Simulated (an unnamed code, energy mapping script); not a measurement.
**Spin model of SrCoO2 in a distorted infinite layer structure from collinear orders (plane buckled by 10°)**

Aim: the exchange couplings of SrCoO2 in a distorted infinite layer structure from the energies of a few collinear orders, and the ordering temperature that they give.

Program: the unnamed code. Level of theory: PBEsol with U = 3.32 eV on Co d, ortho-atomic projectors; plane waves, U on orthogonalised atomic orbitals unless named otherwise, collinear spin, no spin–orbit coupling. Results are calculated unless marked as measured.

### Step 1. Set-up

The structure is tetragonal, space group P-4m2 (No. 115). The conventional cell has a = 3.865 Å, b = 3.865 Å, c = 3.422 Å, α = 90.00°, β = 90.00°, γ = 90.00°. Nearest to Sr lie 8 O at 2.37 to 2.82 Å. Nearest to Co lie 4 O at 1.96 Å. Nearest to O lie 2 Co at 1.96 Å and 4 Sr at 2.37 to 2.82 Å. infinite layer prototype, lattice guessed from radii. Farther neighbours and most contacts between anions are not listed.

This cell was built for the study (infinite layer prototype, lattice guessed from radii), not taken from an experiment; the compound need not form in this structure.

The parent cell was relaxed beforehand in the unnamed code under PBEsol with U = 3.15 eV on Co d, ortho-atomic projectors, from parallel moments.

This cell differs from the relaxed one by: plane buckled by 10°. The bonds from the magnetic cation to the anions keep their length, so the cell shrinks in the plane.

A Hubbard U penalises fractional filling of the shell. It raises the cost of virtual hops to the neighbours, so couplings that rest on such hops usually weaken.

### Step 2. One set of occupation matrices for all orders

A corrected shell can settle in several orbital fillings. One parallel run, with an occupation width a fifth wider than the orders use, therefore is to supply the occupation matrices. All orders start from them.

The input, input.yaml:

```yaml
crystal:
  lattice:
    - [3.8646752141, 0.0, 0.0]
    - [0.0, 3.8646752141, 0.0]
    - [0.0, 0.0, 3.422353492]
  atoms:
    - { symbol: Sr, position: [0.5, 0.5, 0.5] }
    - { symbol: Co, position: [0.0, 0.0, 0.0], spin: 3.0 }
    - { symbol: O, position: [0.5, 0.0, 0.099558172] }
    - { symbol: O, position: [0.0, 0.5, 0.900441828] }
magnetization:
  spin_polarized: true
kpoints:
  mp_grid: { grid: [9, 9, 11] }
hamiltonian:
  xc: pbesol
  hubbard:
    sites: [{ species: Co, l: d, u_eff: 3.32 }]
    projectors: ortho-atomic
scf:
  occupations: { method: fermi_dirac, width: 0.06 }
output:
  eigenvalues: true
```

Launch:

```console
$ dft run input.yaml --threads 4 --pin off --max-ram 8192MiB --backend cpu --events-out ev --progress --plain --runs-dir out
```

Numbers of over 12 decimals in the logs are rounded to 6 here.

What it wrote:

```text
Engine: dft, aarch64-unknown-linux-gnu
Pseudopotentials: kind: paw
Pseudopotential: Sr, paw, valence charge 10, recommended cutoff 420 eV (normal), Sr.paw
Pseudopotential: Co, paw, valence charge 17, recommended cutoff 420 eV (normal), Co.paw
Pseudopotential: O, paw, valence charge 6, recommended cutoff 420 eV (normal), O.paw
Functional definition: PBEsol
  exchange = pbesol_x
  correlation = pbesol_c
Crystal: 4 atoms, lattice volume = 51.115 Å³
Basis set: ecut = 420 eV, 1011 PW (Γ)
Bands: 26, of which v1, the nominal top of the filled ones, is band 20 counted from 1 (19 counted from 0)
Symmetry: 8 space group operations
Space group: P-4m2 (ITA 115), of the structure as read, at distance tolerance 3.7e-5 Å
Magnetic group: BNS 115.283 (UNI 943), of the structure as read, at distance tolerance 3.7e-5 Å
k-points: 90 of 891 (time reversal used)
Non-local potential: Sr, projectors of the file, l = 0: 3, l = 1: 2, l = 2: 2
Non-local potential: Co, projectors of the file, l = 0: 3, l = 1: 2, l = 2: 3, l = 3: 1
Non-local potential: O, projectors of the file, l = 0: 2, l = 1: 2, l = 2: 1
PAW form: soft (Blöchl's): semilocal exchange-correlation on the pseudo side does not see the compensation charge
PAW frozen core: Sr, regenerated for the run's functional, and the local potential with it (the file was generated under x = pbe(κ = 0.804, μ = 0.219515), c = pbe(β = 0.066725))
PAW frozen core: Co, regenerated for the run's functional, and the local potential with it (the file was generated under x = pbe(κ = 0.804, μ = 0.219515), c = pbe(β = 0.066725))
PAW frozen core: O, regenerated for the run's functional, and the local potential with it (the file was generated under x = pbe(κ = 0.804, μ = 0.219515), c = pbe(β = 0.066725))
PAW one-centre angular grid: Sr, 110 points (default); XC on 64 Gauss nodes
PAW one-centre angular grid: Co, 590 points (default); XC on 64 Gauss nodes
PAW one-centre angular grid: O, 110 points (default); XC on 64 Gauss nodes
Initial density: superposition of atomic densities (chi_scale 0.1, normalization cell, long waves kept (reshape's long-wave potential 0.00 eV rms))
Starting moments: Σ|m| = 3 μB on 1 of 4 sites
Initial wavefunctions: pseudopotential atomic-orbital guess
Functional: x = pbesol(κ = 0.804, μ = 0.123457), c = pbesol(β = 0.046)
SCF iter   1: F=—  HF=-9707.572420 eV  |F-HF|=—  |Δ(HF+E_count)|=         —  Δρ=1.34e-1 (↑4.71e-2 ↓1.34e-1)  dr2=1.08e1  dr2_m=1.56e0  M=2.198 μB ∫|m|=2.259 μB  β_m=0.30  ethr=3.10e-3  ⟨swp⟩=7.1  Hψ=24906  notcnv=0
preconditioner: auto → Kerker (q_TF=auto, 2.608 Å⁻¹)  [metal: Δε(μ)=0.014 eV  Ē_g=12.972 eV  σ=0.060 eV  W_gap=0.06  n_scr=18 (ndim 8)  ℏωp=28.0 eV  f_vac=0.000  D(μ)=3.28/eV (n_scr^D=30)]
[...]
SCF 4 converged in 6 iterations: F = -9707.114250 eV  dr2 = 1.06e-8
[...]
eigensolver tolerance schedule: the retry pair's looser diagonalisation over-reported the residual by 155987.89 of it (diagonalisation noise at an unbounded share of the residual, at the tolerance the schedule requests for it); recorded, not acted on — ethr = c·dr2/N_el stays at c = 1.0e-1
[...]
spin=Collinear: Kerker preconditioning applied to the charge; magnetization (m = ρ↑ − ρ↓) channel mixes plain (no charge-response kernel on spin).
[...]
SCF 5 converged in 3 iterations: F = -9707.278287 eV  dr2 = 1.61e-9
Symmetry: 2 space group operations
k-points: 250 of 891 (time reversal used)
[...]
spin=Collinear: Kerker preconditioning applied to the charge; magnetization (m = ρ↑ − ρ↓) channel mixes plain (no charge-response kernel on spin).
[...]
an SCF along what the orbitals of the run's state read of its open shells (or to have them read: on a GPU, or by another smearing), with 6 of the crystal's symmetry operations given up (250 k-points in place of 90), reached no lower state that the run goes on to. This is no proof of a minimum
SCF converged after 3 iterations
Magnetization: 2.9677 μB (20.9838 up, 18.0162 down)
Absolute magnetization: 2.9884 μB (∫|ρ↑−ρ↓|, with the PAW one-centre terms)
Spin contamination: 0.0164 ħ² per cell (⟨S²⟩ above its minimum at these occupations)
Per-site moments (μB) at R_I (Å): [(0.00262809, 0.977205), (2.401074, 0.809386), (0.150714, 0.809386), (0.150714, 0.809386)]
Free energy (F): -9707.278287 eV
Harris-Foulkes:  -9707.278287 eV  (|F-HF|=1.07e-9)
Internal energy: -9707.275592 eV  (E = F + TS)
E sigma→0 (E₀):  -9707.276940 eV
Entropy (-TS):   -0.002696 eV (-0.674 meV/atom)
Fermi energy:    11.589058 eV
--- Per-component energies (eV) ---
  E_band       = -402.471054
  E_kinetic    = 1045.999924
  E_local      = -4988.078516  (includes V_loc(G=0)·N_el)
  E_nonlocal   = 764.311685
  E_hartree    = 1969.584335
  E_xc         = -474.941262
  E_vxc        = -552.810357  (∫ρ·V_xc dr)
  E_hubbard    = 0.892796  (on-site DFT+U / exact-exchange correction)
  E_vhub       = -10.417453  (the Hubbard potential's part of the band-sum identity)
  E_paw        = -4433.286146  (= ΣΔE_a)
  E_vpaw       = -600.651762  (= ΣTr[D̂ρ^β])
  E_aug_tail   = 0.005066  (compensation charges beyond the density's cutoff)
  E_ewald      = -3592.156816
  E_core_change = 0.393342  (= ΣΔE_core)
  E_smearing   = -0.002696  (= −TS)
  E_closure    = 0.000000  (closes the sum)
  Σ components = -9707.278287   (vs F -9707.278287, Δ=0.00e0)
--- Band table (eV; the first three rows and the last of 300) ---
  k-point 0 ↑: bands = [... 16 lower, 7.6048, 9.0109, 9.1590, 9.3669, 9.5145, 12.4096, 15.9137, 16.4652, ... 2 higher]
  k-point 1 ↑: bands = [... 16 lower, 7.5605, 8.8179, 9.0887, 9.3457, 9.4976, 12.6176, 16.0986, 16.7345, ... 2 higher]
  k-point 2 ↑: bands = [... 16 lower, 7.4401, 8.4423, 8.8595, 9.3024, 9.4639, 13.1369, 16.7368, 17.3267, ... 2 higher]
  k-point 149 ↓: bands = [... 16 lower, 10.0423, 10.3062, 11.8855, 13.0945, 13.1944, 15.8209, 17.7372, 17.7687, ... 2 higher]
Occupation matrices written to <dir>
```

Elapsed: 2.3 min, on 4 threads of Arm Neoverse V2, shared host; peak memory 1.9 GiB.

Numbers from this step:

- final state: ferromagnetic
- electrons in the corrected shells: 7.351 e
- largest moment: 2.401 μB

### Step 3. Order 1: parallel, cell A of 8 atoms

The parallel order is the zero of energy for this cell and mesh.

The input, input.yaml:

```yaml
crystal:
  lattice:
    - [-3.8646752141, 0.0, 0.0]
    - [0.0, -3.8646752141, -3.422353492]
    - [0.0, -3.8646752141, 3.422353492]
  atoms:
    - { symbol: Sr, position: [0.5, 0.0, 0.5] }
    - { symbol: Sr, position: [0.5, 0.5, 0.0] }
    - { symbol: Co, position: [0.0, 0.5, 0.5], spin: 3.0 }
    - { symbol: Co, position: [0.0, 0.0, 0.0], spin: 3.0 }
    - { symbol: O, position: [0.5, 0.450220914, 0.549779086] }
    - { symbol: O, position: [0.5, 0.950220914, 0.049779086] }
    - { symbol: O, position: [0.0, 0.799779086, 0.700220914] }
    - { symbol: O, position: [0.0, 0.299779086, 0.200220914] }
magnetization:
  spin_polarized: true
kpoints:
  mp_grid: { grid: [9, 7, 7] }
hamiltonian:
  xc: pbesol
  hubbard:
    sites:
      - { species: Co, l: d, u_eff: 3.32 }
      - { site: 2, l: d, u_eff: 3.32, starting_ns: [{ spin: up, occupation_matrix: co2_major }, { spin: down, occupation_matrix: co2_minor }] }
      - { site: 3, l: d, u_eff: 3.32, starting_ns: [{ spin: up, occupation_matrix: co2_major }, { spin: down, occupation_matrix: co2_minor }] }
    projectors: ortho-atomic
    occupation_matrices:
      co2_major:
        matrix:
          - [0.966, 0.0, 0.0, 0.0, 0.002]
          - [0.0, 0.996, 0.001, 0.0, 0.0]
          - [0.0, 0.001, 0.996, 0.0, 0.0]
          - [0.0, 0.0, 0.0, 0.981, 0.0]
          - [0.002, 0.0, 0.0, 0.0, 0.998]
      co2_minor:
        matrix:
          - [0.743, 0.0, 0.0, 0.0, -0.342]
          - [0.0, 0.531, -0.447, 0.0, 0.0]
          - [0.0, -0.447, 0.531, 0.0, 0.0]
          - [0.0, 0.0, 0.0, 0.279, 0.0]
          - [-0.342, 0.0, 0.0, 0.0, 0.329]
scf:
  occupations: { method: fermi_dirac, width: 0.05 }
output:
  eigenvalues: true
```

What it wrote:

```text
Warning: crystal.symmetry: narrowed to the stabiliser of the occupation matrices — unitary ops 8 → 4; lowered by the specified shells (site 2, l: d), (site 3, l: d); largest admitted image defect 4.4e-16, smallest excluded 8.9e-1 — at a splitting's scale: the group the occupation matrices' own texture admits
[...]
Crystal: 8 atoms, lattice volume = 102.231 Å³
Basis set: ecut = 420 eV, 1999 PW (Γ)
Bands: 51, of which v1, the nominal top of the filled ones, is band 39 counted from 1 (38 counted from 0)
Symmetry: 4 space group operations
k-points: 128 of 441 (time reversal used)
[...]
Starting moments: Σ|m| = 6 μB on 2 of 8 sites
[...]
SCF iter   1: F=—  HF=-19416.156564 eV  |F-HF|=—  |Δ(HF+E_count)|=         —  Δρ=1.04e-1 (↑4.27e-2 ↓1.04e-1)  dr2=1.34e1  dr2_m=1.57e0  M=5.112 μB ∫|m|=5.124 μB  β_m=0.30  ethr=3.10e-3  ⟨swp⟩=8.1  Hψ=60781  notcnv=0  defer=31
[...]
SCF iter  10: F=—  HF=-19414.553101 eV  |F-HF|=—  |Δ(HF+E_count)|=   2.63e-3  Δρ=5.76e-4 (↑5.76e-4 ↓4.20e-4)  dr2=3.17e-4  dr2_m=6.60e-5  M=5.936 μB ∫|m|=5.979 μB  β_m=0.30  ethr=1.58e-6  ⟨swp⟩=2.3  Hψ=19191  notcnv=0  defer=908
[...]
spin-set hold released at iteration 10 (site moments contracting): the magnetisation degrees of freedom join the quasi-Newton model from the next iteration; the mixer history was flushed
SCF iter  11: F=—  HF=-19414.554489 eV  |F-HF|=—  |Δ(HF+E_count)|=   1.39e-3  Δρ=4.65e-4 (↑4.65e-4 ↓3.41e-4)  dr2=2.30e-4  dr2_m=4.87e-5  M=5.936 μB ∫|m|=5.980 μB  β_m=0.65  ethr=4.07e-7  ⟨swp⟩=1.5  Hψ=16286  notcnv=0  defer=908
[...]
SCF iter  17: F=-19414.555959 eV  HF=-19414.555959 eV  |F-HF|=2.86e-8  |Δ(HF+E_count)|=   6.54e-8  Δρ=3.43e-6 (↑2.88e-6 ↓3.43e-6)  dr2=4.79e-8  dr2_m=1.84e-9  M=5.938 μB ∫|m|=5.980 μB  ethr=1.28e-10  ⟨swp⟩=9.9  Hψ=47817  notcnv=0
SCF 1 converged in 17 iterations: F = -19414.555959 eV  dr2 = 4.79e-8
[...]
SCF converged after 17 iterations
Magnetization: 5.9378 μB (41.9689 up, 36.0311 down)
Absolute magnetization: 5.9785 μB (∫|ρ↑−ρ↓|, with the PAW one-centre terms)
[...]
Per-site moments (μB) at R_I (Å): [(0.00263022, 0.977205), (0.00263022, 0.977205), (2.401728, 0.809386), (2.401728, 0.809386), (0.150967, 0.809386), (0.150967, 0.809386), (0.150916, 0.809386), (0.150916, 0.809386)]
Free energy (F): -19414.555959 eV
[...]
Internal energy: -19414.552248 eV  (E = F + TS)
E sigma→0 (E₀):  -19414.554104 eV
Entropy (-TS):   -0.003711 eV (-0.464 meV/atom)
Fermi energy:    11.589556 eV
[...]
--- Specified on-site occupations, and those of the state reported ---
  electrons in the specified blocks: 14.7000 specified, 14.7019 found
  site 2 (l=d) ↓: largest change of an orbital's occupation 0.0006; electrons 2.4130 specified, 2.4133 found; spectral distance 0.0009
[...]
site 2 (l=d) ↑: largest change of an orbital's occupation 0.0004; electrons 4.9370 specified, 4.9377 found; spectral distance 0.0003
[...]
--- Band table (eV; the first three rows and the last of 256) ---
  k-point 0 ↑: bands = [... 35 lower, 8.9399, 8.9474, 9.0110, 9.1588, 9.3670, 9.5145, 10.0259, 12.4094, ... 8 higher]
  k-point 1 ↑: bands = [... 35 lower, 8.8730, 8.8776, 9.0024, 9.0675, 9.3841, 9.5293, 9.9826, 12.6606, ... 8 higher]
  k-point 2 ↑: bands = [... 35 lower, 8.6680, 8.7686, 8.8905, 9.1183, 9.3735, 9.5816, 9.8849, 13.2852, ... 8 higher]
  k-point 127 ↓: bands = [... 35 lower, 10.2825, 11.8019, 12.4576, 12.8496, 13.1423, 13.2963, 13.5868, 15.5465, ... 8 higher]
Occupation matrices written to <dir>
```

It took 54 s on 4 threads; peak memory 1.2 GiB.

Spin moment in the sphere by atom:

| atom | spin moment in the sphere (μB) |
| --- | --- |
| Sr1 | 0.00 |
| Sr2 | 0.00 |
| Co3 | 2.40 |
| Co4 | 2.40 |
| O5 | 0.15 |
| O6 | 0.15 |
| O7 | 0.15 |
| O8 | 0.15 |

The run ends ferromagnetic.

### Step 4. Compensated +− start in cell A (8 atoms)

This order reverses 2 of the 2 neighbours at 3.42 Å, 2 of the 4 neighbours at 3.87 Å and 4 of the 8 neighbours at 5.16 Å, counted for an average magnetic atom.

Edit input.yaml of step 3 so:

```diff
@@ -9,3 +9,3 @@
     - { symbol: Co, position: [0.0, 0.5, 0.5], spin: 3.0 }
-    - { symbol: Co, position: [0.0, 0.0, 0.0], spin: 3.0 }
+    - { symbol: Co, position: [0.0, 0.0, 0.0], spin: -3.0 }
     - { symbol: O, position: [0.5, 0.450220914, 0.549779086] }
@@ -24,3 +24,3 @@
       - { site: 2, l: d, u_eff: 3.32, starting_ns: [{ spin: up, occupation_matrix: co2_major }, { spin: down, occupation_matrix: co2_minor }] }
-      - { site: 3, l: d, u_eff: 3.32, starting_ns: [{ spin: up, occupation_matrix: co2_major }, { spin: down, occupation_matrix: co2_minor }] }
+      - { site: 3, l: d, u_eff: 3.32, starting_ns: [{ spin: up, occupation_matrix: co2_minor }, { spin: down, occupation_matrix: co2_major }] }
     projectors: ortho-atomic
```

What it wrote:

```text
[...]
Crystal: 8 atoms, lattice volume = 102.231 Å³
Basis set: ecut = 420 eV, 1999 PW (Γ)
Bands: 51, of which v1, the nominal top of the filled ones, is band 39 counted from 1 (38 counted from 0)
Symmetry: 2 space group operations
k-points: 128 of 441 (time reversal used)
[...]
Starting moments: Σ|m| = 6 μB on 2 of 8 sites
[...]
SCF iter   1: F=—  HF=-19416.292304 eV  |F-HF|=—  |Δ(HF+E_count)|=         —  Δρ=7.82e-2 (↑7.82e-2 ↓7.82e-2)  dr2=1.30e1  dr2_m=1.47e0  M=0.000 μB ∫|m|=4.916 μB  β_m=0.30  ethr=3.10e-3  ⟨swp⟩=7.6  Hψ=30395  notcnv=0  defer=50
[...]
spin=Collinear: Resta preconditioning applied to the charge; magnetization (m = ρ↑ − ρ↓) channel mixes plain (no charge-response kernel on spin).
SCF iter   2: F=—  HF=-19414.749361 eV  |F-HF|=—  |Δ(HF+E_count)|=    1.54e0  Δρ=3.91e-2 (↑3.91e-2 ↓3.91e-2)  dr2=2.36e0  dr2_m=5.72e-1  M=0.000 μB ∫|m|=5.618 μB  β_m=1.00  ethr=3.10e-3  ⟨swp⟩=3.0  Hψ=14772  notcnv=0  defer=309
[...]
SCF iter  21: F=-19414.662435 eV  HF=-19414.662435 eV  |F-HF|=1.11e-8  |Δ(HF+E_count)|=   3.54e-9  Δρ=2.21e-6 (↑2.21e-6 ↓2.21e-6)  dr2=1.28e-8  dr2_m=7.44e-10  M=0.000 μB ∫|m|=5.596 μB  ethr=1.28e-10  ⟨swp⟩=10.7  Hψ=18988  notcnv=0
SCF 1 converged in 21 iterations: F = -19414.662435 eV  dr2 = 1.28e-8
[...]
SCF converged after 21 iterations
Magnetization: 0.0000 μB (39.0000 up, 39.0000 down)
Absolute magnetization: 5.5961 μB (∫|ρ↑−ρ↓|, with the PAW one-centre terms)
[...]
Per-site moments (μB) at R_I (Å): [(-3.459351378013527e-16, 0.977205), (2.900765971826022e-16, 0.977205), (2.354982, 0.809386), (-2.354982, 0.809386), (0.128977, 0.809386), (-0.128977, 0.809386), (-9.770546222402036e-17, 0.809386), (9.523339656745868e-17, 0.809386)]
Free energy (F): -19414.662435 eV
[...]
Internal energy: -19414.662430 eV  (E = F + TS)
E sigma→0 (E₀):  -19414.662432 eV
Entropy (-TS):   -0.000005 eV (-0.001 meV/atom)
Fermi energy:    11.576869 eV
[...]
--- Specified on-site occupations, and those of the state reported ---
  electrons in the specified blocks: 14.7000 specified, 14.7386 found
[...]
--- Band table (eV; the first three rows and the last of 256) ---
  k-point 0 ↑: bands = [... 35 lower, 9.3791, 9.5083, 9.7233, 9.9860, 11.9907, 12.8083, 12.9774, 13.2887, ... 8 higher]
  k-point 1 ↑: bands = [... 35 lower, 9.2718, 9.4384, 9.7189, 10.0208, 12.0906, 12.7966, 12.9789, 13.3941, ... 8 higher]
  k-point 2 ↑: bands = [... 35 lower, 9.0932, 9.3901, 9.6600, 10.0637, 12.2340, 12.7735, 12.9924, 13.7771, ... 8 higher]
  k-point 127 ↓: bands = [... 35 lower, 9.5653, 9.6625, 9.9491, 10.5979, 12.4157, 12.9083, 13.0578, 14.8705, ... 8 higher]
Occupation matrices written to <dir>
```

Wall time 33 s (4 threads); peak memory 1.1 GiB.

Spin moment in the sphere by atom:

| atom | spin moment in the sphere (μB) |
| --- | --- |
| Sr1 | 0.00 |
| Sr2 | 0.00 |
| Co3 | 2.35 |
| Co4 | -2.35 |
| O5 | 0.13 |
| O6 | -0.13 |
| O7 | 0.00 |
| O8 | 0.00 |

The run ends antiferromagnetic, 54.16 meV a magnetic atom below the parallel order of its cell.

### Step 5. Parallel start in cell B (8 atoms)

The parallel order again, as the reference for this cell.

This run holds the same structure in another cell (a 3.865 → 3.422 Å, b 5.162 → 3.865 Å, c 5.162 → 7.729 Å, α 83.1 → 90.0°).

The input, input.yaml:

```yaml
crystal:
  lattice:
    - [0.0, 0.0, -3.422353492]
    - [3.8646752141, 0.0, 0.0]
    - [0.0, -7.7293504283, 0.0]
  atoms:
    - { symbol: Sr, position: [0.5, 0.5, 0.25] }
    - { symbol: Sr, position: [0.5, 0.5, 0.75] }
    - { symbol: Co, position: [0.0, 0.0, 0.5], spin: 3.0 }
    - { symbol: Co, position: [0.0, 0.0, 0.0], spin: 3.0 }
    - { symbol: O, position: [0.900441828, 0.5, 0.5] }
    - { symbol: O, position: [0.900441828, 0.5, 0.0] }
    - { symbol: O, position: [0.099558172, 0.0, 0.25] }
    - { symbol: O, position: [0.099558172, 0.0, 0.75] }
magnetization:
  spin_polarized: true
kpoints:
  mp_grid: { grid: [11, 9, 5] }
hamiltonian:
  xc: pbesol
  hubbard:
    sites:
      - { species: Co, l: d, u_eff: 3.32 }
      - { site: 2, l: d, u_eff: 3.32, starting_ns: [{ spin: up, occupation_matrix: co2_major }, { spin: down, occupation_matrix: co2_minor }] }
      - { site: 3, l: d, u_eff: 3.32, starting_ns: [{ spin: up, occupation_matrix: co2_major }, { spin: down, occupation_matrix: co2_minor }] }
    projectors: ortho-atomic
    occupation_matrices:
      co2_major:
        matrix:
          - [0.966, 0.0, 0.0, 0.0, 0.002]
          - [0.0, 0.996, 0.001, 0.0, 0.0]
          - [0.0, 0.001, 0.996, 0.0, 0.0]
          - [0.0, 0.0, 0.0, 0.981, 0.0]
          - [0.002, 0.0, 0.0, 0.0, 0.998]
      co2_minor:
        matrix:
          - [0.743, 0.0, 0.0, 0.0, -0.342]
          - [0.0, 0.531, -0.447, 0.0, 0.0]
          - [0.0, -0.447, 0.531, 0.0, 0.0]
          - [0.0, 0.0, 0.0, 0.279, 0.0]
          - [-0.342, 0.0, 0.0, 0.0, 0.329]
scf:
  occupations: { method: fermi_dirac, width: 0.05 }
output:
  eigenvalues: true
```

What it wrote:

```text
[...]
Crystal: 8 atoms, lattice volume = 102.231 Å³
Basis set: ecut = 420 eV, 2015 PW (Γ)
Bands: 51, of which v1, the nominal top of the filled ones, is band 39 counted from 1 (38 counted from 0)
Symmetry: 4 space group operations
k-points: 138 of 495 (time reversal used)
[...]
Starting moments: Σ|m| = 6 μB on 2 of 8 sites
[...]
k-point 0 ↑: bands = [... 35 lower, 9.0110, 9.1590, 9.3671, 9.3822, 9.5146, 9.5207, 9.7898, 12.4093, ... 8 higher]
  k-point 1 ↑: bands = [... 35 lower, 8.8956, 9.1350, 9.3450, 9.4133, 9.5082, 9.5632, 9.7933, 12.6519, ... 8 higher]
  k-point 2 ↑: bands = [... 35 lower, 8.5509, 9.2050, 9.2737, 9.4474, 9.4785, 9.6777, 9.7669, 13.2660, ... 8 higher]
  k-point 137 ↓: bands = [... 35 lower, 10.2353, 12.0321, 12.5268, 12.8832, 13.0791, 13.1764, 13.6321, 14.7942, ... 8 higher]
Occupation matrices written to <dir>
[key lines of the parts left out:]
SCF converged after 17 iterations
Magnetization: 5.9375 μB (41.9687 up, 36.0313 down)
Free energy (F): -19414.555839 eV
Fermi energy:    11.592205 eV
```

Elapsed: 55 s, on 4 threads; peak memory 1.3 GiB; 3.5 min of CPU time.

The run ends ferromagnetic. For each magnetic atom its energy differs from the parallel run of the first cell by 0.03 meV, an error that one common reference would have brought in.

(Continued in part 2 of 2.)

[Logs and program files are shortened in this print: banners, set-up blocks, solver, clock and traceback lines can be left out without a mark of their own.]

[Logs are printed without paths, hosts, clocks, repeated set-up lines and the standing remarks that a program may print on its own settings, such as how far it seeks lower states.]

[Hosts, paths, dates, database ids (printed as entryN), source tags and the programs' standing remarks are cut or masked in the printed files.]

[Where a cell is said to come from a database of computed structures, the database is the Materials Project.]
